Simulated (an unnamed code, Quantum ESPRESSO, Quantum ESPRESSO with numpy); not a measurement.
# GaBAs2 (invented, CuAu-ordered zincblende type): band edges in two programs, part 3 of 6

Wanted: the same band-edge quantities of GaBAs2 (invented, CuAu-ordered zincblende type) from two programs at one cell.

Quantum ESPRESSO 7.5 and the unnamed code; DFT PBE, scalar-relativistic, plane waves, SSSP efficiency pseudopotentials (the session's first sound run).

So far, gap on the ground-state mesh (eV): step 2 (ground state, Quantum ESPRESSO) 0.425.

**4. Effective masses, Quantum ESPRESSO**

Central differences along 13 directions give the curvature at each extremum. Two step lengths are used, which the caption names.

File bands.in:

```
&CONTROL
  verbosity = 'high'
  calculation = 'bands'
  prefix      = 'x'
  outdir      = './tmp'
  pseudo_dir  = './pseudo'
/
&SYSTEM
  nbnd = 23
  ibrav       = 0
  nat         = 4
  ntyp        = 3
  ecutwfc     = 60.0
  ecutrho     = 480.0
  occupations = 'fixed'
/
&ELECTRONS
  diago_full_acc = .true.
  diago_thr_init = 1.0d-9
  conv_thr         = 1.0d-12
  mixing_beta      = 0.7
  electron_maxstep = 100
/
ATOMIC_SPECIES
 B      10.8100  B.upf
 Ga     69.7230  Ga.upf
 As     74.9216  As.upf
CELL_PARAMETERS angstrom
     3.693808353    0.000000000    0.000000000
     0.000000000    3.693808353    0.000000000
     0.000000000    0.000000000    5.415677181
ATOMIC_POSITIONS crystal
 B      0.000000000   0.000000000   0.000000000
 Ga     0.500000000   0.500000000   0.500000000
 As     0.000000000   0.500000000   0.212161112
 As     0.500000000   0.000000000   0.787838888
K_POINTS crystal
 212
  -0.500000000 -0.500000000  0.000000000 1
  -0.476484486 -0.500000000  0.000000000 1
  -0.500000000 -0.476484486  0.000000000 1
  -0.500000000 -0.500000000  0.034477272 1
  -0.483372020 -0.483372020  0.000000000 1
  -0.483372020 -0.516627980  0.000000000 1
  -0.483372020 -0.500000000  0.024379113 1
  -0.483372020 -0.500000000 -0.024379113 1
      [... 204 more points cut here ...]
```

Started as:

```console
OMP_NUM_THREADS=1 mpirun -n 4 pw.x -nk 4 -in bands.in > bands.out
```

What it wrote:

```text
[banner, memory and clock lines left out]
Program PWSCF v.7.5

     file Ga.upf: wavefunction(s)  4S renormalized

     Atomic positions and unit cell read from directory:
     ./tmp/x.save/

     Message from routine setup:
     using ibrav=0 with symmetry is DISCOURAGED, use correct ibrav instead

     G-vector sticks info

     bravais-lattice index     =            0
     lattice parameter (alat)  =       6.9803  a.u.
     unit-cell volume          =     498.6526 (a.u.)^3
     number of atoms/cell      =            4
     number of atomic types    =            3
     number of electrons       =        26.00
     number of Kohn-Sham states=           23
     kinetic-energy cutoff     =      60.0000  Ry
     charge density cutoff     =     480.0000  Ry
     Exchange-correlation= PBE
                           (   1   4   3   4   0   0   0)

     celldm(1)=   6.980286  celldm(2)=   0.000000  celldm(3)=   0.000000
     celldm(4)=   0.000000  celldm(5)=   0.000000  celldm(6)=   0.000000

     crystal axes: (cart. coord. in units of alat)
               a(1) = (   1.000000   0.000000   0.000000 )
               a(2) = (   0.000000   1.000000   0.000000 )
               a(3) = (   0.000000   0.000000   1.466150 )

     reciprocal axes: (cart. coord. in units 2 pi/alat)
               b(1) = (  1.000000  0.000000  0.000000 )
               b(2) = (  0.000000  1.000000  0.000000 )
               b(3) = (  0.000000  0.000000  0.682058 )

     PseudoPot. # 1 for B  read from file:
     ./pseudo/B.upf
     Pseudo is Ultrasoft + core correction, Zval =  3.0
     Using radial grid of  781 points,  4 beta functions with:
                l(1) =   0
                l(2) =   0
                l(3) =   1
                l(4) =   1
     Q(r) pseudized with  8 coefficients,  rinner =    1.100   1.100   1.100

     PseudoPot. # 2 for Ga read from file:
     ./pseudo/Ga.upf
     Pseudo is Projector augmented-wave + core cor, Zval = 13.0
     Shape of augmentation charge: PSQ
     Using radial grid of 1205 points,  6 beta functions with:
                l(1) =   0
                l(2) =   0
                l(3) =   1
                l(4) =   1
                l(5) =   2
                l(6) =   2
     Q(r) pseudized with 0 coefficients

     PseudoPot. # 3 for As read from file:
     ./pseudo/As.upf
     Pseudo is Ultrasoft + core correction, Zval =  5.0
     Using radial grid of 1209 points,  4 beta functions with:
                l(1) =   0
                l(2) =   0
                l(3) =   1
                l(4) =   1
     Q(r) pseudized with 0 coefficients

     atomic species   valence    mass     pseudopotential
     B                 3.00    10.81000     B ( 1.00)
     Ga               13.00    69.72300     Ga( 1.00)
     As                5.00    74.92160     As( 1.00)

      8 Sym. Ops. (no inversion) found

   Cartesian axes

     site n.     atom                  positions (alat units)
         1        B      tau(   1) = (   0.0000000   0.0000000   0.0000000  )
         2        Ga     tau(   2) = (   0.5000000   0.5000000   0.7330750  )
         3        As     tau(   3) = (   0.0000000   0.5000000   0.3110600  )
         4        As     tau(   4) = (   0.5000000   0.0000000   1.1550900  )

   Crystallographic axes

     site n.     atom                  positions (cryst. coord.)
         1        B      tau(   1) = (  0.0000000  0.0000000  0.0000000  )
         2        Ga     tau(   2) = (  0.5000000  0.5000000  0.5000000  )
         3        As     tau(   3) = (  0.0000000  0.5000000  0.2121611  )
         4        As     tau(   4) = (  0.5000000  0.0000000  0.7878389  )

     number of k points=   212
                       cart. coord. in units 2pi/alat
        k(    1) = (  -0.5000000  -0.5000000   0.0000000), wk =   0.0094340
        k(    2) = (  -0.4764845  -0.5000000   0.0000000), wk =   0.0094340
        k(    3) = (  -0.5000000  -0.4764845   0.0000000), wk =   0.0094340
        k(    4) = (  -0.5000000  -0.5000000   0.0235155), wk =   0.0094340
        k(    5) = (  -0.4833720  -0.4833720   0.0000000), wk =   0.0094340
        k(    6) = (  -0.4833720  -0.5166280   0.0000000), wk =   0.0094340
        [...]

                       cryst. coord.
        k(    1) = (  -0.5000000  -0.5000000   0.0000000), wk =   0.0094340
        k(    2) = (  -0.4764845  -0.5000000   0.0000000), wk =   0.0094340
        k(    3) = (  -0.5000000  -0.4764845   0.0000000), wk =   0.0094340
        k(    4) = (  -0.5000000  -0.5000000   0.0344773), wk =   0.0094340
        k(    5) = (  -0.4833720  -0.4833720   0.0000000), wk =   0.0094340
        k(    6) = (  -0.4833720  -0.5166280   0.0000000), wk =   0.0094340
        [...]

     Dense  grid:    88587 G-vectors     FFT dimensions: (  50,  50,  72)

     Smooth grid:    31303 G-vectors     FFT dimensions: (  36,  36,  54)

     The potential is recalculated from file :
     ./tmp/x.save/charge-density

     Starting wfcs are   21 randomized atomic wfcs +    2 random wfcs
     Checking if some PAW data can be deallocated...
       PAW data deallocated on    3 nodes for type:  2

     Band Structure Calculation
     Davidson diagonalization with overlap

     Computing kpt #:     1  of    53 on this pool

     Computing kpt #:     2  of    53 on this pool

     Computing kpt #:     3  of    53 on this pool

     Computing kpt #:     4  of    53 on this pool

     Computing kpt #:     5  of    53 on this pool
     c_bands:  1 eigenvalues not converged

     Computing kpt #:     6  of    53 on this pool
     c_bands:  1 eigenvalues not converged

     Computing kpt #:     7  of    53 on this pool

     Computing kpt #:     8  of    53 on this pool

     Computing kpt #:     9  of    53 on this pool

     Computing kpt #:    10  of    53 on this pool

     Computing kpt #:    11  of    53 on this pool
     c_bands:  1 eigenvalues not converged

     Computing kpt #:    12  of    53 on this pool
     c_bands:  1 eigenvalues not converged

     Computing kpt #:    13  of    53 on this pool
     c_bands:  1 eigenvalues not converged

     Computing kpt #:    14  of    53 on this pool
     c_bands:  1 eigenvalues not converged

     Computing kpt #:    15  of    53 on this pool

     Computing kpt #:    16  of    53 on this pool

[...]
c_bands:  1 eigenvalues not converged

[...]
c_bands:  1 eigenvalues not converged

[...]
c_bands:  1 eigenvalues not converged

[...]
c_bands:  1 eigenvalues not converged

[...]
c_bands:  1 eigenvalues not converged

[...]
c_bands:  1 eigenvalues not converged

[...]
c_bands:  1 eigenvalues not converged

[...]
c_bands:  1 eigenvalues not converged

[...]
c_bands:  1 eigenvalues not converged

[...]
c_bands:  1 eigenvalues not converged

[...]
c_bands:  1 eigenvalues not converged

[...]
Computing kpt #:    46  of    53 on this pool

     Computing kpt #:    47  of    53 on this pool

     Computing kpt #:    48  of    53 on this pool

     Computing kpt #:    49  of    53 on this pool

     Computing kpt #:    50  of    53 on this pool
     c_bands:  1 eigenvalues not converged

     Computing kpt #:    51  of    53 on this pool
     c_bands:  1 eigenvalues not converged

     Computing kpt #:    52  of    53 on this pool
     c_bands:  1 eigenvalues not converged

     Computing kpt #:    53  of    53 on this pool
     c_bands:  1 eigenvalues not converged

     ethr =  1.00E-09,  avg # of iterations = 84.2

     End of band structure calculation

          k =-0.5000-0.5000 0.0000 (  3880 PWs)   bands (ev):

    -7.5264  -7.5264  -7.4349  -7.4071  -7.3696  -3.2921  -3.2921  -0.7205
     0.4451   3.6356   4.0012   4.0012   4.5061   8.0822   8.6286   8.6286
     9.2899  16.2112  16.2272  16.2272  18.6888  19.6998  20.2351

          k =-0.4765-0.5000 0.0000 (  3908 PWs)   bands (ev):

    -7.5265  -7.5262  -7.4348  -7.4074  -7.3697  -3.3040  -3.3010  -0.7033
     0.4576   3.6274   3.9890   4.0048   4.5080   8.1006   8.6246   8.6483
     9.3221  16.1346  16.2203  16.2427  18.6552  19.6409  20.2182

          k =-0.5000-0.4765 0.0000 (  3908 PWs)   bands (ev):

    -7.5265  -7.5262  -7.4348  -7.4074  -7.3697  -3.3040  -3.3010  -0.7033
     0.4576   3.6274   3.9890   4.0048   4.5080   8.1006   8.6246   8.6483
     9.3221  16.1346  16.2203  16.2427  18.6552  19.6409  20.2182

          k =-0.5000-0.5000 0.0235 (  3912 PWs)   bands (ev):

    -7.5265  -7.5265  -7.4349  -7.4072  -7.3696  -3.2912  -3.2912  -0.7193
     0.4491   3.6286   3.9904   3.9904   4.4812   8.1198   8.6537   8.6537
     9.3092  16.1861  16.2115  16.2115  18.6178  19.6611  20.1461

     [... levels at further points cut ...]
          k = 0.0102-0.0102-0.0102 (  3918 PWs)   bands (ev):

    -7.5549  -7.4371  -7.4369  -7.4046  -7.3926  -6.4303  -3.3420  -0.2997
     3.8487   3.8492   7.0525   7.6253   7.6449   8.3217   8.3587   9.6033
    10.6720  10.6821  11.0352  15.4691  17.1876  17.2094  17.5909

     XML data file, pseudopotentials, collected wavefunctions
```

Hardware: 4 MPI ranks of Arm Neoverse V1, shared host.

This step gave:

```
gap                             : 0.4246 eV
least direct gap at the extrema : 0.639 eV
```

Principal masses from central differences at 0.008 and 0.03 1/Å; none where several bands meet, where no mass tensor could be fitted or where the gap at the point is too small for a parabola; 0.04 and 0.08 1/Å away from Γ, extrapolated to zero step, since the plane-wave count jumps with k. Band extrema:

```csv
band,point,k1,k2,k3,valleys in the zone,degeneracy,E - E_VBM (eV),direct gap there (eV),m1 (m_e),m2 (m_e),m3 (m_e),DOS mass of one valley (m_e),conductivity mass (m_e),non-parabolicity (1/eV)
conduction,M,-0.5,-0.5,0,1,1,0.4246,3.576,0.161,0.331,0.331,0.26,0.245,-
conduction,R,0,-0.5,-0.5,2,1,0.5885,1.341,0.15,0.219,0.464,0.248,0.224,-
conduction,Γ,0,0,0,1,1,0.639,0.639,0.122,0.122,0.15,0.131,0.13,-
valence,Γ,0,0,0,1,2,0,0.639,-,-,-,-,-,-
```

Cartesian directions of the cell. Directional masses, by row:

```
      band  point  branch from the edge  offset from the edge (eV)  m along 100 (m_e)  m along 010 (m_e)  m along 001 (m_e)  m along 110 (m_e)  m along 101 (m_e)  m along 011 (m_e)  m along 111 (m_e)
conduction      M                     1                          0               0.33               0.33              0.161               0.33              0.217              0.217              0.245
conduction      R                     1                          0               0.15              0.458              0.217              0.226              0.178              0.299              0.224
conduction      Γ                     1                          0              0.123              0.123               0.15              0.121              0.135              0.135               0.13
conduction      Γ                     2                     0.0561              0.348              0.348                  -              0.358              0.615              0.615              0.567
   valence      Γ                     1                          0               2.41               2.41              0.302              0.257              0.537              0.537               0.27
   valence      Γ                     2                          0             0.0595             0.0595              0.302              0.075             0.0996             0.0996                0.1
```

The refined gap is 0.425 eV, within a few meV of the value on the ground-state mesh.

**5. Transport from the interpolated bands, Quantum ESPRESSO**

The bands are interpolated by star functions and summed on a fine mesh. With rigid bands and one relaxation time τ, the Seebeck coefficient is free of τ and the conductivities scale with it.

This step: DFT PBE, scalar-relativistic, plane waves, SSSP efficiency pseudopotentials (Quantum ESPRESSO with numpy post-processing).

Numbers from this step:

* hole density-of-states mass at 300 K: 0.745 m_e, all valleys
* electron density-of-states mass at 300 K: 0.274 m_e, all valleys; rough where light
* gap used: 0.4246 eV

Mean of the diagonal. Seebeck coefficient against n-type doping:

```csv
n-type doping (cm^-3),300 K (μV/K),600 K (μV/K),900 K (μV/K)
1.0e17,-526,-29.3,-2.1
1.0e18,-330,-346,-53.2
3.0e18,-241,-377,-156
1.0e19,-155,-304,-323
3.0e19,-104,-239,-335
1.0e20,-95.9,-191,-270
3.0e20,-82.6,-153,-211
1.0e21,-57.2,-108,-148
```

Mean of the diagonal. The Seebeck coefficient by p-type doping:

| p-type doping (cm^-3) | 300 K (μV/K) | 600 K (μV/K) | 900 K (μV/K) |
| --- | --- | --- | --- |
| 1.0e17 | 647 | 95.7 | 9.3 |
| 1.0e18 | 449 | 398 | 59.5 |
| 3.0e18 | 355 | 421 | 157 |
| 1.0e19 | 253 | 337 | 298 |
| 3.0e19 | 167 | 248 | 290 |
| 1.0e20 | 89.7 | 156 | 206 |
| 3.0e20 | 45.7 | 91.2 | 133 |
| 1.0e21 | 27.3 | 55.1 | 84 |

The hot, lightly doped rows show conduction by both carriers. Its onset is set by the gap, which a semilocal level does not get right.

Settings: bands on 16×16×12 points, 1975 star functions (5 a point), sums on 96×96×63; no shift of the gap.

**6. Deformation potentials, Quantum ESPRESSO**

Levels of different cells share no zero. Differences between bands need none; single edges are taken against the potential at the nuclei and a deep semicore band.

Numbers from this step:

```
modulus for uniform scaling (Voigt)     : 87.8 GPa
conduction volume potential             : -1.032 eV, from the deepest semicore band
valence volume potential                : -2.6 eV, from the deepest semicore band
longitudinal constants                  : 179.3, 179.3, 169.1 GPa, along x, y and z of the run's Cartesian frame, ions relaxed
effective acoustic potentials           : 3.24, 4.61 eV, electrons and holes, as the scattering model takes them: the volume part, with a shear part where a uniaxial potential or b and d were obtained; below cubic symmetry the r.m.s. over the strain directions that were run, each counted once
bulk modulus                            : 87.6 GPa
volume deformation potential of the gap : 1.568 eV, dE_gap/dlnV
pressure coefficient of the gap         : -22.5 meV/GPa
```

Central differences at +-0.01; hydro per unit volume strain; mean over a degenerate set; potential at the nuclei: smooth potential under a Gaussian of 0.2 Å, mean over atoms; neither reference gives absolute potentials. Deformation, by row:

```
strain        band  point  kx (Å⁻¹)  ky (Å⁻¹)  kz (Å⁻¹)  dE/d(strain), from the electrostatic potential at the nuclei (eV)  the same from the deepest semicore band (eV)  lowest branch less the mean (eV)  highest branch less the mean (eV)
 hydro  conduction      M    -0.851    -0.851         0                                                              1.304                                        -1.032                                 -                                  -
 hydro  conduction      R         0    -0.851     -0.58                                                             -2.692                                        -5.028                                 -                                  -
 hydro  conduction      Γ         0         0         0                                                             -1.905                                        -4.241                                 -                                  -
 hydro     valence      Γ         0         0         0                                                             -0.265                                          -2.6                                 0                                  0
    xx  conduction      M    -0.851    -0.851         0                                                              3.364                                         0.724                                 -                                  -
    xx  conduction      R         0    -0.851     -0.58                                                             -9.451                                        -12.09                                 -                                  -
    xx  conduction      R    -0.851         0     -0.58                                                              2.517                                        -0.122                                 -                                  -
    xx  conduction      Γ         0         0         0                                                             -3.095                                        -5.734                                 -                                  -
    xx     valence      Γ         0         0         0                                                             -1.742                                        -4.381                            -4.719                              4.719
    zz  conduction      M    -0.851    -0.851         0                                                             -2.807                                        -4.523                                 -                                  -
    zz  conduction      R         0    -0.851     -0.58                                                             -1.116                                        -2.832                                 -                                  -
    zz  conduction      Γ         0         0         0                                                              0.363                                        -1.353                                 -                                  -
    zz     valence      Γ         0         0         0                                                              2.704                                         0.988                                 0                                  0
```

One per cent more volume, by uniform scaling, moves the gap of 0.42 eV by +16 meV.

(Part 3 of 6 ends here.)

[Launcher and loader lines and one remark on files are left out of these logs.]

[Logs are printed without paths, hosts, clocks, repeated set-up lines and the standing remarks that a program may print on its own settings, such as how far it seeks lower states.]

[Hosts, paths, dates, database ids (printed as entryN), source tags and the programs' standing remarks are cut or masked in the printed files.]
